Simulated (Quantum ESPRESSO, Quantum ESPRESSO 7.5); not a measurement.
**puckered GeS, 1 layer, stepped through biaxial strain**

What law, if any, do the results for puckered GeS, 1 layer follow against biaxial strain?

Main program and level: Quantum ESPRESSO 7.5; plane-wave DFT, PBE, GBRV ultrasoft pseudopotentials.

Most raw output is cut from this account.

## (1) The structure

The cell holds 4 atoms: 2 Ge and 2 S. Its edges and angles: a = 4.470 Å, b = 3.670 Å, c = 17.440 Å, α = 90.0°, β = 90.0°, γ = 90.0°. It derives from GeS. Vacuum lies along c.

Structure file:

```cif
data_structure
_symmetry_space_group_name_H-M 'P 1'
_symmetry_Int_Tables_number 1
_cell_length_a 4.4700
_cell_length_b 3.6700
_cell_length_c 17.4400
_cell_angle_alpha 90.000
_cell_angle_beta 90.000
_cell_angle_gamma 90.000
_cell_volume 286.10
loop_
_atom_site_label
_atom_site_type_symbol
_atom_site_fract_x
_atom_site_fract_y
_atom_site_fract_z
_atom_site_occupancy
Ge1 Ge 0.06000 0.00000 0.43005 1
S2 S 0.44000 0.50000 0.43578 1
S3 S 0.94000 0.00000 0.56422 1
Ge4 Ge 0.56000 0.50000 0.56995 1
```

Set-up: Cell and atoms are first relaxed; each strained cell is then held and the atoms relax in it. A periodic run with 15 Å of vacuum in the starting cell gives the vacuum levels, and bands follow along a path.

Members -2, -1, 0, 1 and 2 took the same steps and show in the table alone.

## (2) Relaxing cell and ions of the reference

What the set-up leaves free in this member is relaxed.

The input, ref.relax.in:

```
&control
  prefix = 'ref.relax'
  outdir = './out'
  pseudo_dir = './pseudo'
  nstep = 80
  forc_conv_thr = 0.0004
  calculation = 'vc-relax'
  etot_conv_thr = 1e-06
/
&system
  ibrav = 0
  nat = 4
  ntyp = 2
  ecutwfc = 50
  ecutrho = 250
  occupations = 'smearing'
  smearing = 'fd'
  degauss = 0.004
/
&electrons
  conv_thr = 1e-09
  mixing_beta = 0.4
  electron_maxstep = 120
  mixing_mode = 'plain'
/
&ions
/
&cell
  cell_dofree = '2Dxy'
  press_conv_thr = 0.3
/
ATOMIC_SPECIES
  Ge  72.6300  ge_pbe_v1.4.uspp.F.UPF
  S   32.0600  s_pbe_v1.4.uspp.F.UPF
CELL_PARAMETERS angstrom
  4.47000000000000 0.00000000000000 0.00000000000000
  0.00000000000000 3.67000000000000 0.00000000000000
  0.00000000000000 0.00000000000000 17.44000000000000
ATOMIC_POSITIONS crystal
  Ge  0.060000000000 0.000000000000 0.430045871560
  S   0.440000000000 0.500000000000 0.435779816514
  S   0.940000000000 0.000000000000 0.564220183486
  Ge  0.560000000000 0.500000000000 0.569954128440
K_POINTS automatic
  8 8 1 0 0 0
```

Started as:

```
$ OMP_NUM_THREADS=1 mpirun -n 4 pw.x -nk 4 -in ref.relax.in > ref.relax.out
```

Run time: 17 min. Hardware: 4 MPI ranks of Arm Neoverse V1, shared host; peak memory 0.95 GiB; 69 min of CPU time.

Relaxation path (22 of 29):

| step | energy less that of the first step (eV) | largest force (eV/Å) | volume (Å³) |
| --- | --- | --- | --- |
| 1 | 0.0000 | 0.1866 | 286.10 |
| 2 | -0.0027 | 0.1624 | 285.86 |
| 4 | -0.0088 | 0.0912 | 285.03 |
| 5 | -0.0106 | 0.0873 | 284.46 |
| 6 | -0.0113 | 0.0937 | 284.32 |
| 8 | -0.0141 | 0.0779 | 284.05 |
| 9 | -0.0155 | 0.0439 | 283.93 |
| 10 | -0.0157 | 0.0316 | 283.94 |
| 12 | -0.0159 | 0.0124 | 284.00 |
| 13 | -0.0159 | 0.0069 | 284.02 |
| 14 | -0.0160 | 0.0063 | 284.05 |
| 16 | -0.0160 | 0.0092 | 284.21 |
| 17 | -0.0160 | 0.0105 | 284.36 |
| 18 | -0.0161 | 0.0112 | 284.59 |
| 20 | -0.0162 | 0.0084 | 285.41 |
| 21 | -0.0162 | 0.0044 | 285.85 |
| 22 | -0.0162 | 0.0011 | 286.03 |
| 24 | -0.0164 | 0.0130 | 286.42 |
| 25 | -0.0165 | 0.0173 | 286.54 |
| 26 | -0.0166 | 0.0145 | 286.62 |
| 28 | -0.0166 | 0.0007 | 286.63 |
| 29 | -0.0167 | 0.0006 | 286.63 |

| cell as run | before | after | change |
| --- | --- | --- | --- |
| a (Å) | 4.470 | 4.515 | +1.0 % |
| b (Å) | 3.670 | 3.640 | -0.8 % |

The atoms that moved most (Å, along periodic axes as changes of fractional coordinates times the final cell, across vacuum about the mean position):

| atom | dx | dy | dz | length |
| --- | --- | --- | --- | --- |
| Ge1 | 0.037 | 0.000 | -0.065 | 0.074 |
| Ge4 | 0.037 | 0.000 | 0.065 | 0.074 |
| S2 | -0.037 | 0.000 | 0.061 | 0.071 |
| S3 | -0.037 | 0.000 | -0.061 | 0.071 |

Final coordinates:

```cif
data_structure
_symmetry_space_group_name_H-M 'P 1'
_symmetry_Int_Tables_number 1
_cell_length_a 4.5146
_cell_length_b 3.6404
_cell_length_c 17.4400
_cell_angle_alpha 90.000
_cell_angle_beta 90.000
_cell_angle_gamma 90.000
_cell_volume 286.63
loop_
_atom_site_label
_atom_site_type_symbol
_atom_site_fract_x
_atom_site_fract_y
_atom_site_fract_z
_atom_site_occupancy
Ge1 Ge 0.06814 0.00000 0.42634 1
S2 S 0.43186 0.50000 0.43925 1
S3 S 0.93186 0.00000 0.56075 1
Ge4 Ge 0.56814 0.50000 0.57366 1
```

 The last row is no step: it is a fresh SCF in the final cell with a new plane-wave basis, -0 meV from the row before.

Read from the output:

```
free energy  : -6470.4122 eV
Fermi energy : -0.6946 eV
```

## (3) Relaxation with pw.x, -4 %

The input, m0.relax.in:

```
&control
  prefix = 'm0.relax'
  outdir = './out'
  pseudo_dir = './pseudo'
  nstep = 40
  forc_conv_thr = 0.0003
  calculation = 'relax'
  tstress = .true.
/
&system
  ibrav = 0
  nat = 4
  ntyp = 2
  ecutwfc = 50
  ecutrho = 250
  occupations = 'smearing'
  smearing = 'fd'
  degauss = 0.002
/
&electrons
  conv_thr = 1e-09
  mixing_beta = 0.4
  electron_maxstep = 120
  mixing_mode = 'plain'
/
&ions
/
ATOMIC_SPECIES
  Ge  72.6300  ge_pbe_v1.4.uspp.F.UPF
  S   32.0600  s_pbe_v1.4.uspp.F.UPF
CELL_PARAMETERS angstrom
  4.33403351520000 0.00000000000000 0.00000000000000
  0.00000000000000 3.49477729152000 0.00000000000000
  0.00000000000000 0.00000000000000 17.44000000000000
ATOMIC_POSITIONS crystal
  Ge  0.068135627500 0.000000000000 0.426337155400
  S   0.431864372500 0.500000000000 0.439249835700
  S   0.931864372500 0.000000000000 0.560750164300
  Ge  0.568135627500 0.500000000000 0.573662844600
K_POINTS automatic
  8 8 1 0 0 0
```

Started as:

```
$ OMP_NUM_THREADS=1 mpirun -n 4 pw.x -nk 4 -in m0.relax.in > m0.relax.out
```

It took 7.8 min on 4 MPI ranks; peak memory 0.9 GiB; 31 min of CPU time.

The steps of the relaxation:

| step | energy less that of the first step (eV) | largest force (eV/Å) |
| --- | --- | --- |
| 1 | 0.0000 | 0.6532 |
| 2 | -0.0263 | 0.4609 |
| 3 | -0.0451 | 0.2597 |
| 4 | -0.0546 | 0.0300 |
| 5 | -0.0547 | 0.0198 |
| 6 | -0.0547 | 0.0174 |
| 7 | -0.0547 | 0.0153 |
| 8 | -0.0547 | 0.0167 |
| 9 | -0.0548 | 0.0186 |
| 10 | -0.0549 | 0.0197 |
| 11 | -0.0550 | 0.0186 |
| 12 | -0.0550 | 0.0152 |
| 13 | -0.0550 | 0.0113 |
| 14 | -0.0550 | 0.0068 |

The atoms that moved most (Å):

| atom | dx | dy | dz | length |
| --- | --- | --- | --- | --- |
| S3 | 0.044 | 0.000 | 0.025 | 0.051 |
| S2 | 0.044 | 0.000 | -0.025 | 0.051 |
| Ge4 | -0.044 | 0.000 | 0.014 | 0.046 |
| Ge1 | -0.044 | 0.000 | -0.014 | 0.046 |

The relaxed structure:

```cif
data_structure
_symmetry_space_group_name_H-M 'P 1'
_symmetry_Int_Tables_number 1
_cell_length_a 4.3340
_cell_length_b 3.4948
_cell_length_c 17.4400
_cell_angle_alpha 90.000
_cell_angle_beta 90.000
_cell_angle_gamma 90.000
_cell_volume 264.15
loop_
_atom_site_label
_atom_site_type_symbol
_atom_site_fract_x
_atom_site_fract_y
_atom_site_fract_z
_atom_site_occupancy
Ge1 Ge 0.05790 0.00000 0.42556 1
S2 S 0.44210 0.50000 0.43784 1
S3 S 0.94210 0.00000 0.56216 1
Ge4 Ge 0.55790 0.50000 0.57444 1
```

The relaxation lowers the energy by 14 meV an atom.

Numbers from this step:

```
free energy  : -6470.3207 eV
Fermi energy : -0.3062 eV
```

## (4) SCF with pw.x, -4 %

The self-consistent run of this member.

The input, m0.scf.in:

```
&control
  prefix = 'm0.scf'
  outdir = './out'
  pseudo_dir = './pseudo'
  calculation = 'scf'
  tprnfor = .true.
/
&system
  ibrav = 0
  nat = 4
  ntyp = 2
  ecutwfc = 40
  ecutrho = 200
  occupations = 'smearing'
  smearing = 'fd'
  degauss = 0.002
  nbnd = 24
/
&electrons
  conv_thr = 1e-09
  mixing_beta = 0.4
  electron_maxstep = 120
  mixing_mode = 'plain'
/
ATOMIC_SPECIES
  Ge  72.6300  ge_pbe_v1.4.uspp.F.UPF
  S   32.0600  s_pbe_v1.4.uspp.F.UPF
CELL_PARAMETERS angstrom
  4.33403351520000 0.00000000000000 0.00000000000000
  0.00000000000000 3.49477729152000 0.00000000000000
  0.00000000000000 0.00000000000000 17.44000000000000
ATOMIC_POSITIONS crystal
  Ge  0.057898810100 0.000000000000 0.425558540100
  S   0.442101189900 0.500000000000 0.437838551000
  S   0.942101189900 0.000000000000 0.562161449000
  Ge  0.557898810100 0.500000000000 0.574441459900
K_POINTS automatic
  8 8 1 0 0 0
```

Started as:

```
$ OMP_NUM_THREADS=1 mpirun -n 4 pw.x -nk 4 -in m0.scf.in > m0.scf.out
```

Elapsed: 37 s, on 4 MPI ranks; peak memory 0.54 GiB.

Numbers from this step:

```
free energy                          : -6470.3092 eV
Fermi energy                         : -0.3057 eV
valence top, on the run's zero       : -0.8604 eV
conduction bottom, on the run's zero : 0.3533 eV
gap by band count                    : 1.214 eV
```

## (5) Potential by pp.x, -4 %

plot_num = 11 writes the bare and Hartree potential, from which vacuum levels or, in a crystal, the mean potential are read.

The input, m0.pot.in:

```
&inputpp
  prefix = 'm0.scf'
  outdir = './out'
  filplot = 'm0.pot.dat'
  plot_num = 11
/
```

Started as:

```
$ OMP_NUM_THREADS=1 mpirun -n 4 pp.x -in m0.pot.in > m0.pot.out
```

Run time: 1 s. Hardware: 4 MPI ranks; peak memory 0.1 GiB.

Numbers from this step:

| Quantity | Value |
| --- | --- |
| slope of the potential above | 7.40e-5 eV/Å |
| upper vacuum line continued to the top atoms, over the valence top | 4.654 eV |
| slope of the potential below | -5.50e-5 eV/Å |
| lower vacuum line continued to the bottom atoms, over the valence top | 4.654 eV |
| vacuum level at the upper face over the valence top of the mesh | 4.654 eV |
| vacuum level at the lower face over the valence top of the mesh | 4.654 eV |

Electrostatic potential energy of an electron; zero at the highest filled level of the SCF mesh. Potential energy, planar mean against z:

| z (Å) | potential energy, planar mean (eV) |
| --- | --- |
| 0 | 4.65 |
| 1 | 4.65 |
| 2 | 4.65 |
| 3 | 4.65 |
| 4 | 4.65 |
| 5 | 4.62 |
| 6 | 3.99 |
| 7 | -5.63 |
| 8 | -8.49 |
| 9 | 0.0928 |
| 10 | -13.0 |
| 11 | 2.26 |
| 12 | 4.53 |
| 13 | 4.65 |
| 14 | 4.65 |
| 15 | 4.65 |
| 16 | 4.65 |
| 17 | 4.65 |

## (6) Band structure, -4 %

Bands along a path place the edges.

m0.bands.in is the input of step 4 with these lines changed:

```diff
@@ -1,7 +1,6 @@
 &control
-  prefix = 'm0.scf'
+  prefix = 'm0.bands'
   outdir = './out'
   pseudo_dir = './pseudo'
-  calculation = 'scf'
-  tprnfor = .true.
+  calculation = 'bands'
 /
@@ -16,6 +15,6 @@
   degauss = 0.002
-  nbnd = 24
+  nbnd = 26
 /
 &electrons
-  conv_thr = 1e-09
+  conv_thr = 1e-07
   mixing_beta = 0.4
@@ -36,3 +35,8 @@
   Ge  0.557898810100 0.500000000000 0.574441459900
-K_POINTS automatic
-  8 8 1 0 0 0
+K_POINTS crystal_b
+5
+  0.0000000000 0.0000000000 0.0000000000 12
+  0.5000000000 0.0000000000 0.0000000000 12
+  0.5000000000 0.5000000000 0.0000000000 12
+  0.0000000000 0.5000000000 0.0000000000 12
+  0.0000000000 0.0000000000 0.0000000000 1
```

Started as:

```
$ cp -r out/m0.scf.save out/m0.bands.save
$ cp out/m0.scf.xml out/m0.bands.xml
$ OMP_NUM_THREADS=1 mpirun -n 4 pw.x -nk 4 -in m0.bands.in > m0.bands.out
```

Wall time 41 s (4 MPI ranks); peak memory 0.39 GiB.

This step gave:

| Quantity | Value |
| --- | --- |
| conduction bottom, on the run's zero | 0.3298 eV |
| gap by band count | 1.190 eV |

Band numbers count within the set of bands kept for display. Electronic bands along the path, in eV, zero at the highest filled level of the SCF mesh; v1 is the highest filled band, c1 the lowest empty one:

| point | v4 | v3 | v2 | v1 | c1 | c2 | c3 | c4 |
| --- | --- | --- | --- | --- | --- | --- | --- | --- |
| Γ | -2.89 | -2.20 | -1.58 | -0.33 | 1.24 | 3.08 | 3.86 | 3.97 |
| halfway | -2.61 | -1.60 | -1.05 | -0.70 | 1.85 | 2.74 | 3.33 | 3.98 |
| X | -1.97 | -1.97 | -0.35 | -0.35 | 2.48 | 2.48 | 3.30 | 3.30 |
| halfway | -2.82 | -2.82 | -1.23 | -1.23 | 3.02 | 3.02 | 4.16 | 4.16 |
| S | -4.13 | -4.13 | -1.61 | -1.61 | 3.27 | 3.27 | 4.68 | 4.68 |
| halfway | -3.24 | -3.24 | -1.51 | -1.51 | 2.44 | 2.44 | 3.67 | 3.67 |
| Y | -2.53 | -2.53 | -1.26 | -1.26 | 1.46 | 1.46 | 2.38 | 2.38 |
| halfway | -3.32 | -2.41 | -1.41 | -0.64 | 1.80 | 2.02 | 3.52 | 3.61 |
| Γ | -2.89 | -2.20 | -1.58 | -0.33 | 1.24 | 3.08 | 3.86 | 3.97 |

Along this path the valence top lies near X and the conduction bottom near Y.

## (7) Relaxation with pw.x, -3 %

The input, m1.relax.in:

```
&control
  prefix = 'm1.relax'
  outdir = './out'
  pseudo_dir = './pseudo'
  nstep = 40
  forc_conv_thr = 0.0003
  calculation = 'relax'
  tstress = .true.
/
&system
  ibrav = 0
  nat = 4
  ntyp = 2
  ecutwfc = 50
  ecutrho = 250
  occupations = 'smearing'
  smearing = 'fd'
  degauss = 0.002
/
&electrons
  conv_thr = 1e-09
  mixing_beta = 0.4
  electron_maxstep = 120
  mixing_mode = 'plain'
/
&ions
/
ATOMIC_SPECIES
  Ge  72.6300  ge_pbe_v1.4.uspp.F.UPF
  S   32.0600  s_pbe_v1.4.uspp.F.UPF
CELL_PARAMETERS angstrom
  4.37917969765000 0.00000000000000 0.00000000000000
  0.00000000000000 3.53118122164000 0.00000000000000
  0.00000000000000 0.00000000000000 17.44000000000000
ATOMIC_POSITIONS crystal
  Ge  0.068135627500 0.000000000000 0.426337155400
  S   0.431864372500 0.500000000000 0.439249835700
  S   0.931864372500 0.000000000000 0.560750164300
  Ge  0.568135627500 0.500000000000 0.573662844600
K_POINTS automatic
  8 8 1 0 0 0
```

Started as:

```
$ OMP_NUM_THREADS=1 mpirun -n 4 pw.x -nk 4 -in m1.relax.in > m1.relax.out
```

Wall time 7 min (4 MPI ranks); peak memory 0.9 GiB; 28 min of CPU time.

The steps of the relaxation:

| step | energy less that of the first step (eV) | largest force (eV/Å) |
| --- | --- | --- |
| 1 | 0.0000 | 0.4718 |
| 2 | -0.0138 | 0.3412 |
| 3 | -0.0240 | 0.2022 |
| 4 | -0.0300 | 0.0219 |
| 5 | -0.0300 | 0.0159 |
| 6 | -0.0300 | 0.0139 |
| 7 | -0.0300 | 0.0140 |
| 8 | -0.0301 | 0.0158 |
| 9 | -0.0301 | 0.0166 |
| 10 | -0.0302 | 0.0159 |
| 11 | -0.0302 | 0.0116 |
| 12 | -0.0303 | 0.0089 |
| 13 | -0.0303 | 0.0053 |

The atoms that moved most (Å):

| atom | dx | dy | dz | length |
| --- | --- | --- | --- | --- |
| S3 | 0.034 | 0.000 | 0.019 | 0.039 |
| S2 | 0.034 | 0.000 | -0.019 | 0.039 |
| Ge1 | -0.034 | 0.000 | -0.010 | 0.035 |
| Ge4 | -0.034 | 0.000 | 0.010 | 0.035 |

Final coordinates:

```xyz
4
Lattice="4.3792 0.0000 0.0000 0.0000 3.5312 0.0000 0.0000 0.0000 17.4400" Properties=species:S:1:pos:R:3
Ge    0.2647    0.0000    7.4252
S     1.9249    1.7656    7.6415
S     4.1145    0.0000    9.7985
Ge    2.4543    1.7656   10.0148
```

The relaxation lowers the energy by 8 meV an atom.

Numbers from this step:

- free energy: -6470.3623 eV
- Fermi energy: -0.2767 eV

## (8) Self-consistent run, -3 %

The input, m1.scf.in:

```
&control
  prefix = 'm1.scf'
  outdir = './out'
  pseudo_dir = './pseudo'
  calculation = 'scf'
  tprnfor = .true.
/
&system
  ibrav = 0
  nat = 4
  ntyp = 2
  ecutwfc = 40
  ecutrho = 200
  occupations = 'smearing'
  smearing = 'fd'
  degauss = 0.002
  nbnd = 24
/
&electrons
  conv_thr = 1e-09
  mixing_beta = 0.4
  electron_maxstep = 120
  mixing_mode = 'plain'
/
ATOMIC_SPECIES
  Ge  72.6300  ge_pbe_v1.4.uspp.F.UPF
  S   32.0600  s_pbe_v1.4.uspp.F.UPF
CELL_PARAMETERS angstrom
  4.37917969765000 0.00000000000000 0.00000000000000
  0.00000000000000 3.53118122164000 0.00000000000000
  0.00000000000000 0.00000000000000 17.44000000000000
ATOMIC_POSITIONS crystal
  Ge  0.060443759500 0.000000000000 0.425754577300
  S   0.439556240500 0.500000000000 0.438158761100
  S   0.939556240500 0.000000000000 0.561841238900
  Ge  0.560443759500 0.500000000000 0.574245422700
K_POINTS automatic
  8 8 1 0 0 0
```

Started as:

```
$ OMP_NUM_THREADS=1 mpirun -n 4 pw.x -nk 4 -in m1.scf.in > m1.scf.out
```

The job ended after 37 s (4 MPI ranks; peak memory 0.57 GiB; 2.5 min of CPU time).

Numbers from this step:

* free energy: -6470.3509 eV
* Fermi energy: -0.2521 eV
* valence top, on the run's zero: -1.059 eV
* conduction bottom, on the run's zero: 0.3037 eV
* gap by band count: 1.362 eV

## (9) Relaxing the ions, 3 %

The input, m7.relax.in:

```
&control
  prefix = 'm7.relax'
  outdir = './out'
  pseudo_dir = './pseudo'
  nstep = 40
  forc_conv_thr = 0.0003
  calculation = 'relax'
  tstress = .true.
/
&system
  ibrav = 0
  nat = 4
  ntyp = 2
  ecutwfc = 50
  ecutrho = 250
  occupations = 'smearing'
  smearing = 'fd'
  degauss = 0.002
/
&electrons
  conv_thr = 1e-09
  mixing_beta = 0.4
  electron_maxstep = 120
  mixing_mode = 'plain'
/
&ions
/
ATOMIC_SPECIES
  Ge  72.6300  ge_pbe_v1.4.uspp.F.UPF
  S   32.0600  s_pbe_v1.4.uspp.F.UPF
CELL_PARAMETERS angstrom
  4.65005679235000 0.00000000000000 0.00000000000000
  0.00000000000000 3.74960480236000 0.00000000000000
  0.00000000000000 0.00000000000000 17.44000000000000
ATOMIC_POSITIONS crystal
  Ge  0.068135627500 0.000000000000 0.426337155400
  S   0.431864372500 0.500000000000 0.439249835700
  S   0.931864372500 0.000000000000 0.560750164300
  Ge  0.568135627500 0.500000000000 0.573662844600
K_POINTS automatic
  8 8 1 0 0 0
```

Started as:

```
$ OMP_NUM_THREADS=1 mpirun -n 4 pw.x -nk 4 -in m7.relax.in > m7.relax.out
```

Wall time 7.2 min (4 MPI ranks); peak memory 0.99 GiB.

Step by step:

| step | energy less that of the first step (eV) | largest force (eV/Å) |
| --- | --- | --- |
| 1 | 0.0000 | 0.3821 |
| 2 | -0.0092 | 0.3079 |
| 3 | -0.0171 | 0.2234 |
| 4 | -0.0244 | 0.0935 |
| 5 | -0.0261 | 0.0244 |
| 6 | -0.0262 | 0.0221 |
| 7 | -0.0262 | 0.0199 |
| 8 | -0.0263 | 0.0185 |
| 9 | -0.0264 | 0.0170 |
| 10 | -0.0265 | 0.0145 |
| 11 | -0.0266 | 0.0103 |
| 12 | -0.0267 | 0.0037 |

The atoms that moved most (Å):

| atom | dx | dy | dz | length |
| --- | --- | --- | --- | --- |
| S2 | -0.036 | 0.000 | 0.022 | 0.042 |
| S3 | -0.036 | 0.000 | -0.022 | 0.042 |
| Ge1 | 0.036 | 0.000 | 0.010 | 0.037 |
| Ge4 | 0.036 | 0.000 | -0.010 | 0.037 |

The relaxation lowers the energy by 7 meV an atom.

Read from the output:

| Quantity | Value |
| --- | --- |
| free energy | -6470.3764 eV |
| Fermi energy | -0.8329 eV |

(Part 1 of 2 ends here.)

[Logs are printed without paths, hosts, clocks, repeated set-up lines and the standing remarks that a program may print on its own settings, such as how far it seeks lower states.]

[Hosts, paths, dates, database ids (printed as entryN), source tags and the programs' standing remarks are cut or masked in the printed files.]

[Maps of the electrostatic potential energy from the unnamed code leave out the sawtooth potential of an applied field or a dipole correction, so their vacuum need not be flat; planar profiles and work functions include it.]
